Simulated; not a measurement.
# 1T-HfSSe monolayer in a perpendicular field, part 2 of 2

Aim: how the 1T-HfSSe monolayer screens a field along its normal, and what the field does to its bands. A positive field points along +c.

Plane-wave DFT, PBE-D3(BJ), built-in PAW.

So far. Step 2 (Relaxing the slab): The lattice constant a goes from 3.700 to 3.675 Å.

## 3. Single point, field 0

A sawtooth potential applies the field, turning back in the middle of the vacuum. With the dipole correction the typed value is the field outside the slab. The induced dipole is small, so the SCF threshold is tight.

The cell differs from the one that the last finished run ended in (c 37.762 → 21.037 Å).

Input file input.yaml:

```yaml
crystal:
  lattice:
    - [3.6745320508, 0.0, 0.0]
    - [-1.8372660254, 3.182238103, 0.0]
    - [0.0, 0.0, 21.0368847483]
  atoms:
    - { symbol: Se, position: [0.6666666667, 0.3333333333, 0.4278199984] }
    - { symbol: Hf, position: [0.0, 0.0, 0.505567922] }
    - { symbol: S, position: [0.3333333333, 0.6666666667, 0.5721800016] }
kpoints:
  mp_grid: { grid: [18, 18, 1] }
  band_path:
    path: [[0, 0, 0], [0.5, 0, 0], [0.33333333, 0.33333333, 0], [0, 0, 0]]
    npoints: 16
hamiltonian:
  xc: pbe
  dispersion: d3bj
scf:
  occupations: { method: fermi_dirac, width: 0.02585 }
  convergence: { dr2_threshold: 1.0e-10 }
efield:
  axis: 3
  dipole_correction: true
  ramp_position: 0.97
  ramp_width: 0.06
  amplitude: 0
output:
  dos: { projected: true, e_range: [-6, 5] }
  write_potential: true
  write_density: true
  volumetric_format: npy
  elf: true
```

Launch:

```
$ dft run input.yaml --threads 2 --pin off --max-ram 3072MiB --backend cpu --events-out ev --progress --plain --runs-dir out
```

Numbers of over 12 decimals in the logs are rounded to 6 here.

Log:

```text
[...]
Crystal: 3 atoms, lattice volume = 245.989 Å³
Basis set: ecut = 420 eV, 4799 PW (Γ)
Bands: 29, of which v1, the nominal top of the filled ones, is band 24 counted from 1 (23 counted from 0)
Symmetry: 6 space group operations
[...]
k-points: 37 of 324 (time reversal used)
[...]
SCF iter   1: F=—  HF=-22097.590137 eV  |F-HF|=—  |Δ(HF+E_count)|=         —  Δρ=1.20e-3  dr2=2.39e-2  ethr=1.77e-3  p=-0.012 e·Å  D=-9.03e-3 V/Å  ΔV_dip=0.19 eV  dr2_dipole=5.59e-3  V_vac-E_F(+/−)=5.42/5.23 eV  ⟨swp⟩=8.0  Hψ=4985  notcnv=0
efield: sawtooth ramp at fractional position 0.9700 (set: `efield.ramp_position`, or a place that a band, a saddle search or an elastic batch's reference lends), width 0.0600; the density the first Hamiltonian is built on has a dipole p = -0.012 e·Å; the dipole correction subtracts the counter field D = -9.03e-3 V/Å, which shifts the + side's vacuum level by +0.19 eV against the − side's; the planar-averaged density in the ramp window peaks in size at 1.0e-5 e/Å³
[...]
SCF iter   2: F=—  HF=-22097.592740 eV  |F-HF|=—  |Δ(HF+E_count)|=   2.60e-3  Δρ=1.47e-3  dr2=3.67e-2  ethr=4.99e-5  p=0.017 e·Å  D=1.25e-2 V/Å  ΔV_dip=-0.26 eV  dr2_dipole=9.05e-3  V_vac-E_F(+/−)=5.22/5.48 eV  ⟨swp⟩=3.6  Hψ=2112  notcnv=0  defer=29
[...]
SCF iter  10: F=-22097.588637 eV  HF=-22097.588637 eV  |F-HF|=2.91e-11  |Δ(HF+E_count)|=   1.16e-9  Δρ=1.34e-7  dr2=3.37e-11  ethr=1.00e-12  p=0.001 e·Å  D=5.56e-4 V/Å  ΔV_dip=-0.01 eV  dr2_dipole=4.16e-14  V_vac-E_F(+/−)=5.36/5.37 eV  ⟨swp⟩=8.5  Hψ=3526  notcnv=0
SCF 1 converged in 10 iterations: F = -22097.588637 eV  dr2 = 3.37e-11
[...]
NSCF: frozen V_eff on 49 k-points
efield: sawtooth ramp at fractional position 0.9700 (kept from the solve that this one continues, or follows in the run), width 0.0600; the density the first Hamiltonian is built on has a dipole p = 0.001 e·Å; the dipole correction subtracts the counter field D = 5.56e-4 V/Å, which shifts the + side's vacuum level by -0.01 eV against the − side's; the planar-averaged density in the ramp window peaks in size at 6.9e-6 e/Å³
WARN: The output density's exchange-correlation potential varies sharply where the density is thin. Do not read a vacuum level from v_tot or v_xc, or from such a field of the output density. On a cell that repeats whose density bears no net charge and no dipole along the vacuum's axis use v_es (v_loc + v_h of the components); under efield.dipole_correction with no amplitude use v_es + v_field, which holds any externa [...]
SCF converged after 10 iterations
Free energy (F): -22097.588637 eV
[...]
Internal energy: -22097.588637 eV  (E = F + TS)
E sigma→0 (E₀):  -22097.588637 eV
Entropy (-TS):   -0.000000 eV (-0.000 meV/atom)
Fermi energy:    -0.819192 eV
Dipole field:    D = 0.000556 V/Å  (p = 0.000756 e·Å, saw-weighted, corrected)
Work function:   Φ+ = 5.3587 eV   Φ− = 5.3704 eV
Levels:          The Fermi level and band energies are counted from a zero that moves with the ramp; work functions are not
[...]
--- Band table (eV; the first three rows and the last of 37) ---
  k-point 0: bands = [... 20 lower, -4.0392, -2.4611, -1.1688, -1.1688, 0.4307, 0.4307, 1.0057, 3.3703, ... 1 higher]
  k-point 1: bands = [... 20 lower, -4.0239, -2.3785, -1.4583, -1.2818, 0.4633, 0.5631, 1.0969, 3.4853, ... 1 higher]
  k-point 2: bands = [... 20 lower, -3.9825, -2.2773, -2.0243, -1.5317, 0.4148, 0.8673, 1.3255, 3.3118, ... 1 higher]
  k-point 36: bands = [... 20 lower, -4.7584, -3.4952, -3.3794, -3.2871, 1.1860, 1.7321, 1.9828, 4.0487, ... 1 higher]
```

Elapsed: 17 s, on 2 threads of Intel Xeon Platinum 8375C at 2.90GHz (Ice Lake), shared host; peak memory 0.67 GiB; 33 s of CPU time.

Reading the cycles: dr2 is the Hartree energy of the density residual (eV), the measure of convergence; HF is the Harris–Foulkes estimate of the energy, which meets the free energy F at convergence.

This step gave:

```yaml
dipole_along_the_normal: 7.56e-4 e·Å
gap_along_the_path: 0.7274 eV
smallest_direct_gap_along_the_path: 1.600 eV
ionisation_energy_upper_face: 5.708 eV
electron_affinity_upper_face: 4.981 eV
gap_the_smaller_of_path_and_mesh: 0.7274 eV
```

Running mean over a fixed 2.8 Å (it still follows the layers) of the planar mean; the ramp of the sawtooth is left out. Table of electron's electrostatic potential energy less the Fermi level by z:

```csv
z (Å),electron's electrostatic potential energy less the Fermi level (eV)
3.0,5.37
3.5,5.37
4.0,5.37
4.5,5.37
5.0,5.37
5.5,5.36
6.0,5.33
6.5,5.19
7.0,4.54
7.5,3.23
8.0,1.66
8.5,-0.168
9.0,-2.50
9.5,-5.03
10.0,-6.53
10.5,-7.31
11.0,-7.53
11.5,-6.56
12.0,-4.14
12.5,-1.44
13.0,0.885
13.5,3.00
14.0,4.62
14.5,5.21
15.0,5.33
15.5,5.35
16.0,5.36
16.5,5.36
17.0,5.36
17.5,5.36
18.0,5.36
```

The density of states has structure finer than the step of the table below, so its rows give means over 0.25 eV, whole bins alone (the curve runs from -6 to 2.35 eV). Peaks (eV: height): -3.900: 10.1, -3.110: 11.4, -3.050: 11.0, -2.660: 4.48, -2.000: 5.02, -1.510: 4.02, -1.230: 5.04.

Table of density of states by energy, zero at the Fermi level of the run, which the smearing sets inside the gap; means over each step:

energy (eV), density of states (states/eV a cell) and a bar:
```
    -5.75        0.0 
    -5.50        0.3 #
    -5.25        1.1 #####
    -5.00        1.3 #######
    -4.75        2.4 ############
    -4.50        2.2 ###########
    -4.25        0.9 #####
    -4.00        6.0 ##############################
    -3.75        1.6 ########
    -3.50        1.2 ######
    -3.25        5.9 ##############################
    -3.00        5.7 ############################
    -2.75        2.8 ##############
    -2.50        1.4 #######
    -2.25        1.8 #########
    -2.00        3.4 #################
    -1.75        2.8 ##############
    -1.50        3.2 ################
    -1.25        2.6 #############
    -1.00        0.7 ###
    -0.75        0.4 ##
    -0.50        0.3 #
    -0.25        0.0 
     0.00        0.0 
     0.25        0.0 
     0.50        1.0 #####
     0.75        1.2 ######
     1.00        1.4 #######
     1.25        2.4 ############
     1.50        1.5 ########
     1.75        1.4 #######
     2.00        1.5 ########
```

Projected DOS per atom over height of the atomic layer and energy from the Fermi level. Layers: Se Hf S from below.

Ten even steps from '0' (0.00 states/eV) to '9' (3.00 states/eV), each cell a mean:
```
030
030
050
030
020
000
000
000
000
402
612
612
201
323
469
012
536
112
123
011
000
000
```
Columns: height of the atomic layer (Å) from 9 to 12.0 (not evenly spaced); rows upwards: energy from the Fermi level (eV) from -5.96 to 2.32.

Electronic bands along the path, in eV, zero at the Fermi level of the run, which the smearing sets inside the gap:

```csv
point,band 21,band 22,band 23,band 24,band 25,band 26,band 27,band 28
Γ,-3.22,-1.64,-0.35,-0.35,1.25,1.25,1.82,4.19
halfway,-3.05,-2.98,-1.29,-1.29,0.80,2.50,2.70,4.11
M,-3.11,-3.05,-2.02,-1.48,0.38,3.21,3.31,5.07
halfway,-3.26,-2.87,-2.49,-2.08,1.25,2.93,3.10,4.63
K,-3.94,-2.68,-2.56,-2.47,2.01,2.55,2.80,4.87
halfway,-3.35,-2.87,-1.98,-1.31,1.46,1.88,3.17,4.10
Γ,-3.22,-1.64,-0.35,-0.35,1.25,1.25,1.82,4.19
```

ELF in the ca plane at fractional y = 0.000, with atoms of Hf within 0.2 Å of it. It is the smooth field of the valence electrons, not physical close to the nuclei.

Ten even steps from '0' (0.00) to '9' (0.83), each cell a mean:
```
00000000000000000001105999820000000000000000
00000000000000000123322688512321000000000000
00000000000000002457763222246653100000000000
00000000000000024688886312479876310000000000
00000000000000135788887423689987420000000000
00000000000000125788887423689986410000000000
00000000000000013577874211368864210000000000
00000000000000001235542455324432000000000000
00000000000000000012213899721110000000000000
00000000000000000000005999930000000000000000
```
Columns run along c (16.0 Å, from fractional 0.09 to 0.85 of the cell), rows up along a (3.7 Å). Atoms in or near the plane, at fractional coordinates: Hf at (0.51, 0.00).

Valence density in the ca plane at fractional y = 0.000, with atoms of Hf within 0.2 Å of it. It is the smooth field of the valence electrons, not physical close to the nuclei.

Ten steps, logarithmic in the rise over the least value, from '0' (0 e/Å³) to '9' (29 e/Å³), each cell a mean:
```
00000000000000000000014798620000000000000000
00000000000000000000012566410000000000000000
00000000000000000001111222111000000000000000
00000000000000000011111111111100000000000000
00000000000000000011111101111110000000000000
00000000000000000011111101111110000000000000
00000000000000000001111111111100000000000000
00000000000000000000111344211000000000000000
00000000000000000000013687520000000000000000
00000000000000000000014899720000000000000000
```
Columns run along c (16.0 Å, from fractional 0.09 to 0.85 of the cell), rows up along a (3.7 Å). Atoms in or near the plane, at fractional coordinates: Hf at (0.51, 0.00).

Electrostatic potential energy in the ca plane at fractional y = 0.000, with atoms of Hf within 0.2 Å of it. With pseudopotentials it is smooth inside the atoms' cores, unlike the true potential.

Values in eV, 6 rows by 16 columns, each cell a mean:
```
  5   5   5   5   4   3 -14 -33 -15   2   4   5   5   5   5   5
  5   5   5   5   4   1  -4 -15  -4   2   4   5   5   5   5   5
  5   5   5   5   4  -2  -2  -1  -1   1   4   5   5   5   5   5
  5   5   5   5   4  -1  -2  -3  -2   1   4   5   5   5   5   5
  5   5   5   5   4   2  -7 -24  -7   2   4   5   5   5   5   5
  5   5   5   5   4   3 -16 -33 -17   2   4   5   5   5   5   5
```
Columns run along c (16.0 Å, from fractional 0.16 to 0.92 of the cell; values clipped at the 3rd and 97th percentile), rows up along a (3.7 Å). Atoms in or near the plane, at fractional coordinates: Hf at (0.51, 0.00).

The gap is 0.73 eV, with the valence edge 5.71 eV and the conduction edge 4.98 eV under the upper vacuum level. Spin-orbit coupling, left out in this run, matters for the bands of elements this heavy.

## 4. Single point, field 0.1 V/Å

input.yaml: that of step 3 with these lines changed.

```diff
@@ -25,5 +25,4 @@
   ramp_width: 0.06
-  amplitude: 0
+  amplitude: 0.1
 output:
-  dos: { projected: true, e_range: [-6, 5] }
   write_potential: true
@@ -31,2 +30 @@
   volumetric_format: npy
-  elf: true
```

Log:

```text
[...]
Crystal: 3 atoms, lattice volume = 245.989 Å³
Basis set: ecut = 420 eV, 4799 PW (Γ)
Bands: 29, of which v1, the nominal top of the filled ones, is band 24 counted from 1 (23 counted from 0)
Symmetry: 6 space group operations
[...]
k-points: 37 of 324 (time reversal used)
[...]
k-point 0: bands = [... 20 lower, -4.0409, -2.4702, -1.1769, -1.1769, 0.4260, 0.4260, 1.0029, 3.3254, ... 1 higher]
  k-point 1: bands = [... 20 lower, -4.0255, -2.3874, -1.4664, -1.2898, 0.4585, 0.5582, 1.0941, 3.4392, ... 1 higher]
  k-point 2: bands = [... 20 lower, -3.9839, -2.2850, -2.0338, -1.5399, 0.4102, 0.8623, 1.3219, 3.3084, ... 1 higher]
  k-point 36: bands = [... 20 lower, -4.7696, -3.4885, -3.3867, -3.3054, 1.1827, 1.7247, 1.9768, 4.0354, ... 1 higher]
[key lines of the parts left out:]
SCF converged after 13 iterations
Free energy (F): -22097.590318 eV
Fermi energy:    -0.824680 eV
Dipole field:    D = 0.024173 V/Å  (p = 0.032861 e·Å, saw-weighted, corrected)
```

It took 18 s on 2 threads; peak memory 0.67 GiB.

The dipole is 0.0329 e·Å, and the gap 0.733 eV.

## 5. Atoms held, field -0.1 V/Å

input.yaml: that of step 4 with these lines changed.

```diff
@@ -25,3 +25,3 @@
   ramp_width: 0.06
-  amplitude: 0.1
+  amplitude: -0.1
 output:
```

Log:

```text
[...]
Crystal: 3 atoms, lattice volume = 245.989 Å³
Basis set: ecut = 420 eV, 4799 PW (Γ)
Bands: 29, of which v1, the nominal top of the filled ones, is band 24 counted from 1 (23 counted from 0)
Symmetry: 6 space group operations
[...]
k-points: 37 of 324 (time reversal used)
[...]
k-point 0: bands = [... 20 lower, -4.0383, -2.4529, -1.1616, -1.1616, 0.4346, 0.4346, 1.0073, 3.3639, ... 1 higher]
  k-point 1: bands = [... 20 lower, -4.0231, -2.3705, -1.4510, -1.2746, 0.4673, 0.5671, 1.0986, 3.4668, ... 1 higher]
  k-point 2: bands = [... 20 lower, -3.9820, -2.2705, -2.0155, -1.5244, 0.4186, 0.8716, 1.3277, 3.3050, ... 1 higher]
  k-point 36: bands = [... 20 lower, -4.7480, -3.5027, -3.3728, -3.2697, 1.1886, 1.7387, 1.9879, 4.0609, ... 1 higher]
[key lines of the parts left out:]
SCF converged after 12 iterations
Free energy (F): -22097.590166 eV
Fermi energy:    -0.814478 eV
Dipole field:    D = -0.023050 V/Å  (p = -0.031334 e·Å, saw-weighted, corrected)
```

The job ended after 17 s (2 threads; peak memory 0.66 GiB; 34 s of CPU time).

The dipole is -0.0313 e·Å, and the gap 0.722 eV.

## 6. Response, atoms held

This step: plane-wave DFT, PBE-D3(BJ), built-in PAW; response to a field along the normal, atoms held.

The dipoles give the slope, and the difference of two potentials shows where the field is screened.

Numbers from this step:

```
equivalent conductor thickness p/(ε₀AE) : 4.967 Å
distance between the outer atoms        : 3.037 Å
```

Table of dipole of the cell by applied field:

```csv
applied field (V/Å),dipole of the cell (e·Å)
-0.1000,-0.0313
0.0000,7.6e-4
0.1000,0.0329
```

Local field over the applied field, running mean. From the potentials at -0.1 and 0.1 V/Å; running mean over 2.5 Å. Local field over applied field against z:

```csv
z (Å),local field over applied field
4.09,1.000
4.53,0.999
4.97,0.997
5.41,0.991
5.84,0.978
6.28,0.945
6.72,0.878
7.16,0.763
7.60,0.616
8.03,0.459
8.47,0.306
8.91,0.176
9.35,0.0973
9.79,0.0658
10.23,0.0564
10.81,0.0629
11.25,0.0849
11.69,0.131
12.13,0.221
12.56,0.352
13.00,0.505
13.44,0.659
13.88,0.801
14.32,0.904
14.76,0.959
15.19,0.984
15.63,0.994
16.07,0.998
16.51,0.999
16.95,1.000
```

Electrons, planar mean, per unit field. Induced electron density against z:

```csv
z (Å),induced electron density (e/Å³ per V/Å)
4.09,1.6e-6
4.38,3.3e-6
4.82,9.4e-6
5.11,1.9e-5
5.55,5.2e-5
5.84,1.0e-4
6.14,1.9e-4
6.57,4.7e-4
6.87,8.4e-4
7.16,0.00143
7.60,0.00278
7.89,0.00359
8.33,0.00292
8.62,0.00152
8.91,7.5e-4
9.35,5.9e-4
9.64,1.9e-4
9.93,-7.1e-4
10.37,-5.1e-4
10.66,9.5e-5
11.10,5.2e-4
11.39,9.5e-5
11.69,-4.7e-4
12.13,-7.3e-4
12.42,-0.00197
12.71,-0.00343
13.15,-0.00340
13.44,-0.00243
13.88,-0.00115
14.17,-6.4e-4
14.46,-3.5e-4
14.90,-1.3e-4
15.19,-6.7e-5
15.49,-3.3e-5
15.92,-1.1e-5
16.22,-5.6e-6
16.65,-1.9e-6
16.95,-9.2e-7
```

The smaller of the gaps on the path and on the k-mesh, counted as 0 under 0.03 eV. The gap by applied field:

```csv
applied field (V/Å),gap (eV)
-0.1000,0.722
0.0000,0.727
0.1000,0.733
```

By hand: between -0.1 and 0.1 V/Å the dipole changes by 0.06420 e·Å, a slope of 0.3210 e·Å²/V. A perfect conductor of thickness t has p = ε₀AEt, so t = 180.95 × 0.3210 / 11.693 = 4.97 Å (e/ε₀ = 180.95 V·Å, A in Å²).

The induced dipole is that of a conductor 4.97 Å thick.

## 7. Results

```json
{
 "gap without field": "0.727 eV",
 "ionisation energy, upper face": "5.71 eV",
 "electron affinity, upper face": "4.98 eV",
 "equivalent conductor thickness, atoms held": "4.97 Å"
}
```

What this shows: The induced dipole equals that of a perfect conductor 4.97 Å thick, while the outer atoms lie 3.04 Å apart; an out-of-plane ε follows only once a thickness t is chosen, by 1 − 1/ε = 4.97 Å / t. The gap stays within 0.01 eV of 0.73 eV over the fields run, up to 0.1 V/Å in size. Semilocal functionals give gaps that are too small, and excitons are not included. Spin-orbit coupling is left out, which matters for the bands of elements this heavy.

[Logs are printed without paths, hosts, clocks, repeated set-up lines and the standing remarks that a program may print on its own settings, such as how far it seeks lower states.]

[Hosts, paths, dates, database ids (printed as entryN), source tags and the programs' standing remarks are cut or masked in the printed files.]

[Maps of the electrostatic potential energy from the program leave out the sawtooth potential of an applied field or a dipole correction, so their vacuum need not be flat; planar profiles and work functions include it.]

[The density of states shown here was stored with 400 of the rows of the run's finer table, so its peaks can read low, often by over a quarter, or be missed, and its means over a window can be off by a tenth or more.]
